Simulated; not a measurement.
# Simulated STM of Pt(221)

Aim: Tersoff-Hamann images and vacuum spectra of Pt(221).

Calculated with an electronic-structure code; plane-wave DFT, PBE-D3(BJ), built-in PAW, in the first sound run; inputs show where later runs differ.

Most raw output is cut from this account.

### Step 1. The structure

The cell holds 14 atoms: 14 Pt. Cell: a = 2.772 Å, b = 8.316 Å, c = 25.493 Å, α = 90.0°, β = 90.0°, γ = 90.0°. Vacuum lies along c.

### Step 2. Relaxation

The structure is relaxed first, because levels and dipoles at a surface follow the positions of the outer atoms.

input.yaml reads:

```yaml
crystal:
  lattice:
    - [2.77185858, 0.0, 0.0]
    - [0.0, 8.31557575, 0.0]
    - [0.0, 0.0, 25.4933333333]
  atoms:
    - { symbol: Pt, position: [0.5, 0.83333333, 0.3334205021] }
    - { symbol: Pt, position: [0.0, 0.11111111, 0.3590481172] }
    - { symbol: Pt, position: [0.5, 0.38888889, 0.3846757322] }
    - { symbol: Pt, position: [0.0, 0.66666667, 0.4103033473] }
    - { symbol: Pt, position: [0.5, 0.94444444, 0.4359309623] }
    - { symbol: Pt, position: [0.0, 0.22222222, 0.4615585774] }
    - { symbol: Pt, position: [0.5, 0.5, 0.4871861925] }
    - { symbol: Pt, position: [0.0, 0.77777778, 0.5128138075] }
    - { symbol: Pt, position: [0.5, 0.05555556, 0.5384414226] }
    - { symbol: Pt, position: [0.0, 0.33333333, 0.5640690377] }
    - { symbol: Pt, position: [0.5, 0.61111111, 0.5896966527] }
    - { symbol: Pt, position: [0.0, 0.88888889, 0.6153242678] }
    - { symbol: Pt, position: [0.5, 0.16666667, 0.6409518828] }
    - { symbol: Pt, position: [0.0, 0.44444444, 0.6665794979] }
kpoints:
  mp_grid: { grid: [10, 4, 1] }
hamiltonian:
  xc: pbe
  dispersion: d3bj
scf:
  occupations: { method: fermi_dirac, width: 0.1 }
  convergence: { dr2_threshold: 1.0e-08 }
efield:
  axis: 3
  dipole_correction: true
  ramp_position: 0.97
  ramp_width: 0.06
relax:
  f_tol: 0.015
  max_steps: 90
  constraints: [{ sites: [0, 1, 2, 3] }]
output:
  write_potential: true
  write_density: true
  volumetric_format: npy
```

Launch:

```sh
$ dft run input.yaml --threads 4 --pin off --max-ram 6144MiB --backend cpu --events-out ev --progress --plain --runs-dir out
```

Elapsed: 2.1 min, on 4 threads of Intel Xeon Platinum 8488C (Sapphire Rapids), shared host; peak memory 2.4 GiB; 8.1 min of CPU time.

The steps of the relaxation:

| step | energy less that of the first step (eV) | largest force component (eV/Å) |
| --- | --- | --- |
| 1 | 0.0000 | 0.8559 |
| 2 | -0.2273 | 0.2980 |
| 3 | -0.2464 | 0.0702 |
| 4 | -0.2480 | 0.0140 |

The run keeps the 2 symmetry operations that it works with, so distortions that break them were not tested.

The atoms that moved most (Å):

| atom | dx | dy | dz | length |
| --- | --- | --- | --- | --- |
| Pt11 | 0.000 | 0.182 | 0.199 | 0.269 |
| Pt12 | 0.000 | 0.115 | 0.170 | 0.205 |
| Pt8 | 0.000 | 0.044 | 0.106 | 0.115 |
| Pt10 | 0.000 | 0.106 | -0.025 | 0.109 |
| Pt7 | 0.000 | 0.101 | 0.033 | 0.106 |
| Pt14 | 0.000 | -0.038 | -0.077 | 0.086 |
| Pt6 | 0.000 | 0.049 | 0.049 | 0.070 |
| Pt5 | 0.000 | -0.002 | 0.062 | 0.062 |

Final coordinates:

```cif
data_structure
_symmetry_space_group_name_H-M 'P 1'
_symmetry_Int_Tables_number 1
_cell_length_a 2.7719
_cell_length_b 8.3156
_cell_length_c 25.4933
_cell_angle_alpha 90.000
_cell_angle_beta 90.000
_cell_angle_gamma 90.000
_cell_volume 587.61
loop_
_atom_site_label
_atom_site_type_symbol
_atom_site_fract_x
_atom_site_fract_y
_atom_site_fract_z
_atom_site_occupancy
Pt1 Pt 0.50000 0.83333 0.33342 1
Pt2 Pt 0.00000 0.11111 0.35905 1
Pt3 Pt 0.50000 0.38889 0.38468 1
Pt4 Pt 0.00000 0.66667 0.41030 1
Pt5 Pt 0.50000 0.94420 0.43835 1
Pt6 Pt 0.00000 0.22816 0.46348 1
Pt7 Pt 0.50000 0.51210 0.48847 1
Pt8 Pt 0.00000 0.78304 0.51697 1
Pt9 Pt 0.50000 0.06076 0.53973 1
Pt10 Pt 0.00000 0.34614 0.56308 1
Pt11 Pt 0.50000 0.63295 0.59751 1
Pt12 Pt 0.00000 0.90276 0.62199 1
Pt13 Pt 0.50000 0.16877 0.64316 1
Pt14 Pt 0.00000 0.43989 0.66356 1
```

Numbers from this step:

```yaml
energy_at_zero_smearing: -175325.3827 eV
work_function_upper_face: 5.411 eV
work_function_lower_face: 5.436 eV
dipole_along_the_normal: 0.003213 e·Å
step_between_the_vacuum_levels: -0.02522 eV
```

The relaxation took 4 steps and lowered the energy by 0.25 eV; the largest force on the free atoms ends at 0.014 eV/Å.

The work function of the upper face is 5.41 eV.

### Step 3. Band densities for the images

This step: plane-wave DFT, PBE-D3(BJ), built-in PAW; Tersoff-Hamann images.

In the Tersoff-Hamann model the current follows the density of the states between the Fermi level and the bias, at the tip's place. That density is a faint tail, so the mesh is dense, empty bands are added and converged tightly, and narrow windows give the spectrum.

input.yaml reads:

```yaml
crystal:
  lattice:
    - [2.77185858, 0.0, 0.0]
    - [0.0, 8.31557575, 0.0]
    - [0.0, 0.0, 25.4933333333]
  atoms:
    - { symbol: Pt, position: [0.5, 0.83333333, 0.3334205021] }
    - { symbol: Pt, position: [0.0, 0.11111111, 0.3590481172] }
    - { symbol: Pt, position: [0.5, 0.38888889, 0.3846757322] }
    - { symbol: Pt, position: [0.0, 0.66666667, 0.4103033473] }
    - { symbol: Pt, position: [0.5, 0.9441963325, 0.438346139] }
    - { symbol: Pt, position: [0.0, 0.2281634459, 0.4634835079] }
    - { symbol: Pt, position: [0.5, 0.5120950918, 0.4884675951] }
    - { symbol: Pt, position: [0.0, 0.7830437952, 0.5169746873] }
    - { symbol: Pt, position: [0.5, 0.0607580925, 0.539732175] }
    - { symbol: Pt, position: [0.0, 0.3461400517, 0.5630767381] }
    - { symbol: Pt, position: [0.5, 0.6329531241, 0.5975065592] }
    - { symbol: Pt, position: [0.0, 0.9027636046, 0.6219938204] }
    - { symbol: Pt, position: [0.5, 0.1687689488, 0.6431642255] }
    - { symbol: Pt, position: [0.0, 0.4398908068, 0.6635554125] }
kpoints:
  mp_grid: { grid: [22, 8, 1] }
hamiltonian:
  xc: pbe
  dispersion: d3bj
scf:
  occupations: { method: fermi_dirac, width: 0.05 }
  convergence: { dr2_threshold: 1.0e-09 }
  n_extra_bands: 28
efield:
  axis: 3
  dipole_correction: true
  ramp_position: 0.97
  ramp_width: 0.06
output:
  band_densities:
    - { e_range: [-0.2, 0] }
    - { e_range: [-0.7, 0] }
    - { e_range: [-1.5, 0] }
    - { e_range: [0, 0.2] }
    - { e_range: [0, 0.7] }
    - { e_range: [0, 1.5] }
    - { e_range: [-2.0, -1.8] }
    - { e_range: [-1.8, -1.6] }
    - { e_range: [-1.6, -1.4] }
    - { e_range: [-1.4, -1.2] }
    - { e_range: [-1.2, -1.0] }
    - { e_range: [-1.0, -0.8] }
    - { e_range: [-0.8, -0.6] }
    - { e_range: [-0.6, -0.4] }
    - { e_range: [-0.4, -0.2] }
    - { e_range: [0.2, 0.4] }
    - { e_range: [0.4, 0.6] }
    - { e_range: [0.6, 0.8] }
    - { e_range: [0.8, 1.0] }
    - { e_range: [1.0, 1.2] }
    - { e_range: [1.2, 1.4] }
    - { e_range: [1.4, 1.6] }
    - { e_range: [1.6, 1.8] }
    - { e_range: [1.8, 2.0] }
  band_residual_tolerance: 0.0001
  dos: { projected: true, e_range: [-5, 4] }
  write_potential: true
  write_density: true
  volumetric_format: npy
```

Elapsed: 3.1 min, on 4 threads; peak memory 5.9 GiB; 12 min of CPU time.

Numbers from this step:

```
energy at zero smearing        : -175325.3896 eV
work function, upper face      : 5.403 eV
work function, lower face      : 5.430 eV
dipole along the normal        : 0.003323 e·Å
decay constant at -0.2 V       : 1.267 Å⁻¹
decay constant at -0.7 V       : 1.299 Å⁻¹
decay constant at -1.5 V       : 1.339 Å⁻¹
decay constant at +0.2 V       : 1.228 Å⁻¹
decay constant at +0.7 V       : 1.212 Å⁻¹
decay constant at +1.5 V       : 1.144 Å⁻¹
step between the vacuum levels : -0.02609 eV
```

Tip height over the top atom over a1 and a2. Constant current at the density 3.300e-06 e/Å^3, sample bias +0.7 V.

Values in Å, 12 rows by 16 columns, each cell a mean:
```
4.00 4.00 4.00 4.00 4.00 4.00 4.00 4.00 4.00 4.00 4.00 4.00 4.00 4.00 4.00 4.00
3.95 3.95 3.95 3.95 3.95 3.94 3.94 3.94 3.94 3.94 3.94 3.95 3.95 3.95 3.95 3.95
4.10 4.10 4.10 4.09 4.09 4.09 4.08 4.08 4.08 4.08 4.08 4.09 4.09 4.09 4.10 4.10
4.35 4.35 4.34 4.34 4.33 4.33 4.33 4.32 4.32 4.32 4.33 4.33 4.34 4.34 4.34 4.35
4.59 4.58 4.58 4.58 4.57 4.57 4.56 4.56 4.56 4.56 4.57 4.57 4.57 4.58 4.58 4.58
4.73 4.72 4.72 4.72 4.71 4.71 4.71 4.70 4.70 4.70 4.71 4.71 4.71 4.72 4.72 4.72
4.78 4.78 4.78 4.77 4.77 4.77 4.76 4.76 4.76 4.76 4.76 4.77 4.77 4.77 4.78 4.78
4.75 4.75 4.75 4.74 4.74 4.74 4.73 4.73 4.73 4.73 4.73 4.74 4.74 4.74 4.75 4.75
4.64 4.64 4.64 4.64 4.63 4.63 4.63 4.63 4.63 4.63 4.63 4.63 4.63 4.64 4.64 4.64
4.50 4.50 4.50 4.49 4.49 4.49 4.49 4.49 4.49 4.49 4.49 4.49 4.49 4.50 4.50 4.50
4.32 4.32 4.32 4.32 4.32 4.33 4.33 4.33 4.33 4.33 4.33 4.32 4.32 4.32 4.32 4.32
4.15 4.16 4.16 4.16 4.16 4.16 4.16 4.16 4.16 4.16 4.16 4.16 4.16 4.16 4.16 4.15
```
Columns: a1 from 0 to 0.95; rows upwards: a2 from 0 to 0.967.

Tip height over the top atom over a1 and a2. Constant current at the density 2.800e-04 e/Å^3, sample bias +1.5 V.

Values in Å, 12 rows by 16 columns, each cell a mean:
```
2.37 2.37 2.37 2.37 2.37 2.37 2.38 2.38 2.38 2.38 2.38 2.37 2.37 2.37 2.37 2.37
2.30 2.30 2.30 2.29 2.28 2.28 2.27 2.26 2.26 2.26 2.27 2.28 2.29 2.29 2.30 2.30
2.39 2.38 2.38 2.37 2.35 2.34 2.33 2.33 2.32 2.33 2.33 2.34 2.36 2.37 2.38 2.38
2.72 2.71 2.71 2.70 2.68 2.67 2.66 2.65 2.65 2.65 2.66 2.67 2.69 2.70 2.71 2.71
3.10 3.10 3.09 3.08 3.07 3.06 3.05 3.04 3.04 3.04 3.05 3.06 3.07 3.08 3.09 3.10
3.32 3.31 3.31 3.30 3.29 3.28 3.27 3.26 3.26 3.26 3.27 3.28 3.29 3.30 3.31 3.32
3.39 3.39 3.39 3.38 3.36 3.35 3.34 3.34 3.34 3.34 3.35 3.36 3.37 3.38 3.39 3.39
3.33 3.33 3.32 3.31 3.30 3.29 3.28 3.28 3.27 3.28 3.28 3.29 3.31 3.32 3.32 3.33
3.14 3.14 3.13 3.13 3.12 3.11 3.11 3.10 3.10 3.10 3.11 3.11 3.12 3.13 3.13 3.14
2.91 2.91 2.91 2.91 2.92 2.92 2.92 2.92 2.92 2.92 2.92 2.92 2.92 2.91 2.91 2.91
2.70 2.70 2.71 2.72 2.73 2.74 2.74 2.75 2.75 2.75 2.74 2.74 2.72 2.71 2.71 2.70
2.52 2.52 2.53 2.54 2.55 2.56 2.57 2.57 2.58 2.57 2.57 2.56 2.55 2.54 2.53 2.52
```
Columns: a1 from 0 to 0.95; rows upwards: a2 from 0 to 0.967.

Tip height over the top atom over a1 and a2. Constant current at the density 9.199e-06 e/Å^3, sample bias +1.5 V.

Values in Å, 12 rows by 16 columns, each cell a mean:
```
3.96 3.96 3.96 3.96 3.96 3.97 3.97 3.97 3.97 3.97 3.97 3.97 3.96 3.96 3.96 3.96
3.94 3.94 3.94 3.94 3.94 3.94 3.94 3.94 3.94 3.94 3.94 3.94 3.94 3.94 3.94 3.94
4.10 4.10 4.10 4.10 4.09 4.09 4.09 4.09 4.09 4.09 4.09 4.09 4.10 4.10 4.10 4.10
4.35 4.35 4.35 4.35 4.35 4.34 4.34 4.34 4.34 4.34 4.34 4.34 4.35 4.35 4.35 4.35
4.60 4.60 4.60 4.60 4.59 4.59 4.59 4.59 4.59 4.59 4.59 4.59 4.59 4.60 4.60 4.60
4.74 4.74 4.74 4.74 4.74 4.73 4.73 4.73 4.73 4.73 4.73 4.73 4.74 4.74 4.74 4.74
4.80 4.80 4.80 4.80 4.79 4.79 4.79 4.79 4.79 4.79 4.79 4.79 4.79 4.80 4.80 4.80
4.76 4.76 4.76 4.76 4.76 4.76 4.75 4.75 4.75 4.75 4.75 4.76 4.76 4.76 4.76 4.76
4.64 4.64 4.64 4.64 4.64 4.63 4.63 4.63 4.63 4.63 4.63 4.63 4.64 4.64 4.64 4.64
4.47 4.47 4.47 4.47 4.47 4.47 4.47 4.47 4.47 4.47 4.47 4.47 4.47 4.47 4.47 4.47
4.27 4.27 4.27 4.27 4.27 4.27 4.27 4.27 4.27 4.27 4.27 4.27 4.27 4.27 4.27 4.27
4.10 4.10 4.10 4.10 4.10 4.10 4.11 4.11 4.11 4.11 4.10 4.10 4.10 4.10 4.10 4.10
```
Columns: a1 from 0 to 0.95; rows upwards: a2 from 0 to 0.967.

Tip height over the top atom over a1 and a2. Constant current at the density 1.616e-06 e/Å^3, sample bias -0.7 V.

Ten even steps from '_' (3.86 Å) to '@' (4.80 Å), each cell a mean:
```
________________________________________
________________________________________
________________________________________
________________________________________
........................................
----------------------------------------
++++++++++++++++++++++++++++++++++++++++
****************************************
%%%%%%%%%%%%%%%%%%%%%%%%%%%%%%%%%%%%%%%%
@@@@@@@@@@@@@@%%%%%%%%%%%%%%@@@@@@@@@@@@
@@@@@@@@@@@@@@@@@@@@@@@@@@@@@@@@@@@@@@@@
@@@@@@@@@@@@@@@@@@@@@@@@@@@@@@@@@@@@@@@@
@@@@@@@@@@@@@@@@@@@@@@@@@@@@@@@@@@@@@@@@
@@@@@@@@@@@@@@@@@@@@@@@@@@@@@@@@@@@@@@@@
@@@@@@%%%%%%%%%%%%%%%%%%%%%%%%%%%%%%@@@@
%%%%%%%%%%%%%%%%%%%%%%%%%%%%%%%%%%%%%%%%
########################################
++++++++++++++++++++++++++++++++++++++++
========================================
----------------------------------------
::::::::::::::::::::::::::::::::::::::::
........................................
```
Columns: a1 from 0 to 0.95; rows upwards: a2 from 0 to 0.967.

Density over a1 and a2. Constant height 4.5 Å over the top atom, sample bias -0.2 V.

Values in units of 1e-6 e/Å³, 12 rows by 16 columns, each cell a mean:
```
0.1 0.1 0.1 0.1 0.1 0.1 0.1 0.1 0.1 0.1 0.1 0.1 0.1 0.1 0.1 0.1
0.2 0.2 0.2 0.2 0.2 0.2 0.2 0.2 0.2 0.2 0.2 0.2 0.2 0.2 0.2 0.2
0.3 0.3 0.3 0.3 0.3 0.3 0.3 0.3 0.3 0.3 0.3 0.3 0.3 0.3 0.3 0.3
0.5 0.5 0.5 0.5 0.5 0.5 0.5 0.5 0.5 0.5 0.5 0.5 0.5 0.5 0.5 0.5
0.9 0.9 0.9 0.9 0.9 0.9 0.9 0.9 0.9 0.9 0.9 0.9 0.9 0.9 0.9 0.9
1.3 1.3 1.3 1.3 1.2 1.2 1.2 1.2 1.2 1.2 1.2 1.2 1.2 1.3 1.3 1.3
1.4 1.4 1.4 1.4 1.4 1.3 1.3 1.3 1.3 1.3 1.3 1.3 1.4 1.4 1.4 1.4
1.2 1.2 1.2 1.2 1.2 1.2 1.1 1.1 1.1 1.1 1.1 1.2 1.2 1.2 1.2 1.2
0.8 0.8 0.8 0.8 0.8 0.8 0.8 0.8 0.8 0.8 0.8 0.8 0.8 0.8 0.8 0.8
0.5 0.5 0.5 0.5 0.5 0.5 0.5 0.5 0.5 0.5 0.5 0.5 0.5 0.5 0.5 0.5
0.3 0.3 0.3 0.3 0.3 0.3 0.3 0.3 0.3 0.3 0.3 0.3 0.3 0.3 0.3 0.3
0.2 0.2 0.2 0.2 0.2 0.2 0.2 0.2 0.2 0.2 0.2 0.2 0.2 0.2 0.2 0.2
```
Columns: a1 from 0 to 0.95; rows upwards: a2 from 0 to 0.967.

Table of local density of states 4 A over the top atom by energy, zero at the Fermi level; values in e/(Å³ eV):

| energy (eV) | mean over the cell | over Pt (atom 14) |
| --- | --- | --- |
| -1.90 | 3.0e-6 | 5.0e-6 |
| -1.70 | 2.6e-6 | 4.1e-6 |
| -1.50 | 3.6e-6 | 7.2e-6 |
| -1.30 | 7.1e-6 | 1.5e-5 |
| -1.10 | 6.5e-6 | 1.5e-5 |
| -0.90 | 7.5e-6 | 1.6e-5 |
| -0.70 | 6.1e-6 | 1.5e-5 |
| -0.50 | 6.9e-6 | 1.7e-5 |
| -0.30 | 8.4e-6 | 2.1e-5 |
| -0.10 | 1.1e-5 | 2.8e-5 |
| 0.10 | 2.1e-5 | 5.2e-5 |
| 0.30 | 1.7e-5 | 3.9e-5 |
| 0.50 | 1.3e-5 | 2.5e-5 |
| 0.70 | 9.6e-6 | 1.9e-5 |
| 0.90 | 1.0e-5 | 1.8e-5 |
| 1.10 | 2.8e-5 | 6.4e-5 |
| 1.30 | 3.3e-5 | 7.6e-5 |
| 1.50 | 5.9e-5 | 1.3e-4 |
| 1.70 | 4.6e-5 | 9.7e-5 |
| 1.90 | 5.4e-5 | 1.1e-4 |

States from -0.2 to 0 eV. Table of planar mean of the window's density by height over the top atom:

| height over the top atom (Å) | planar mean of the window's density (e/Å³) |
| --- | --- |
| 1.50 | 0.00107 |
| 1.75 | 5.9e-4 |
| 2.00 | 3.2e-4 |
| 2.25 | 1.8e-4 |
| 2.50 | 9.5e-5 |
| 2.75 | 5.1e-5 |
| 3.00 | 2.8e-5 |
| 3.25 | 1.5e-5 |
| 3.50 | 7.9e-6 |
| 3.75 | 4.2e-6 |
| 4.00 | 2.2e-6 |
| 4.25 | 1.2e-6 |
| 4.50 | 6.3e-7 |
| 4.75 | 3.3e-7 |
| 5.00 | 1.7e-7 |
| 5.25 | 9.2e-8 |
| 5.50 | 4.9e-8 |
| 5.75 | 2.6e-8 |
| 6.00 | 1.4e-8 |
| 6.25 | 7.2e-9 |
| 6.50 | 3.8e-9 |
| 6.75 | 2.0e-9 |
| 7.00 | 1.1e-9 |

Projected DOS per atom over height of the atomic layer and energy from the Fermi level. Layers: Pt Pt Pt Pt Pt Pt Pt Pt Pt Pt Pt Pt Pt Pt from below.

Ten even steps from '_' (0.14 states/eV) to '@' (2.59 states/eV), each cell a mean:
```
____________________________
____________________________
____________________________
____________________________
____________________________
____________________________
____________________________
____________________________
......................::::::
**++**++********##**++++++++
######++**********++++##****
@@****++++========++++****%%
@@##**========--==++==**####
##++**==--============**++**
@@****++======++====++****%%
**++**====--==----====++++##
**##**====--====----==******
##%%%%####%%**####****%%##++
++++****++++****++**++++++**
++++++##++++******++****++++
--====**==++++++**++##====++
::------==--------====::----
```
Columns: height of the atomic layer (Å) from 8.5 to 16.9 (not evenly spaced); rows upwards: energy from the Fermi level (eV) from -4.97 to 3.92.

Band density in the cb plane at fractional x = 0.000, with atoms of Pt within 0.2 Å of it.

Ten steps, logarithmic in the rise over the least value, from '0' (0.00 Å⁻³) to '9' (0.15 Å⁻³), each cell a mean:
```
00001122333102222101111026889853100000000000
00011222211011221123442138999974210000000000
00011223221011111256775237999974210000000000
00011223321222211589997426898764210000000000
00011222223455522589998513565542100000000000
00011222225788752479998411222221100000000000
00001122136899862257765311211111100000000000
00000111136899862124432112221122110000000000
00000001125888852111111112221234321000000000
00000000113566531121100112112566542100000000
00000001111222111222112221025888753200000000
00000011222111001221135553137998864210000000
00000011222221011111268886337998864210000000
00000001122221233321479998526888753100000000
00000001111212567762489998513566542100000000
00000011221113799984368887411123321000000000
00000124554214799985245665212221110000000000
00001246787523799996212232122321110000000000
00001357898632688874111110112221100000000000
00001257898741355431122110111111100000000000
00001246898730112110122211222111000000000000
00001124676411221100112113566531000000000000
```
Columns run along c (16.0 Å, from fractional 0.23 to 0.86 of the cell), rows up along b (8.3 Å). Atoms in or near the plane, at fractional coordinates: Pt at (0.36, 0.11), Pt at (0.41, 0.67), Pt at (0.46, 0.23), Pt at (0.52, 0.78), Pt at (0.56, 0.35), Pt at (0.62, 0.90), Pt at (0.66, 0.44).

Band density in the cb plane at fractional x = 0.000, with atoms of Pt within 0.2 Å of it.

Ten steps, logarithmic in the rise over the least value, from '0' (0.00 Å⁻³) to '9' (0.65 Å⁻³), each cell a mean:
```
00001112333111221001111026888763100000000000
00011222111011221023432148999974210000000000
00011222210001111247765248999974210000000000
00012222211122111468898425788753200000000000
00011222212455421589998512455532100000000000
00011222224788752589886311122211000000000000
00001111136888862357775211111111000000000000
00000111136888862123442112221111110000000000
00000000135788752011110012211233321000000000
00000000113466521111100111112466532100000000
00000000111222211222112221026888753100000000
00000001111111001121135553137998863100000000
00000001222211001110257876237998863200000000
00000001122221123321368887426888753100000000
00000001111111466652378887413565542100000000
00000112211112688863257886310123321000000000
00000134454213688874135664211111110000000000
00001256787522578874112332112221100000000000
00001368998742478763111110012221100000000000
00001358999841245431112110011111100000000000
00001246888740112110122211222111000000000000
00001124676421111000112113565432100000000000
```
Columns run along c (16.0 Å, from fractional 0.23 to 0.86 of the cell), rows up along b (8.3 Å). Atoms in or near the plane, at fractional coordinates: Pt at (0.36, 0.11), Pt at (0.41, 0.67), Pt at (0.46, 0.23), Pt at (0.52, 0.78), Pt at (0.56, 0.35), Pt at (0.62, 0.90), Pt at (0.66, 0.44).

(Part 1 of 2 ends here.)

[Logs are printed without paths, hosts, clocks, repeated set-up lines and the standing remarks that a program may print on its own settings, such as how far it seeks lower states.]

[Hosts, paths, dates, database ids (printed as entryN), source tags and the programs' standing remarks are cut or masked in the printed files.]
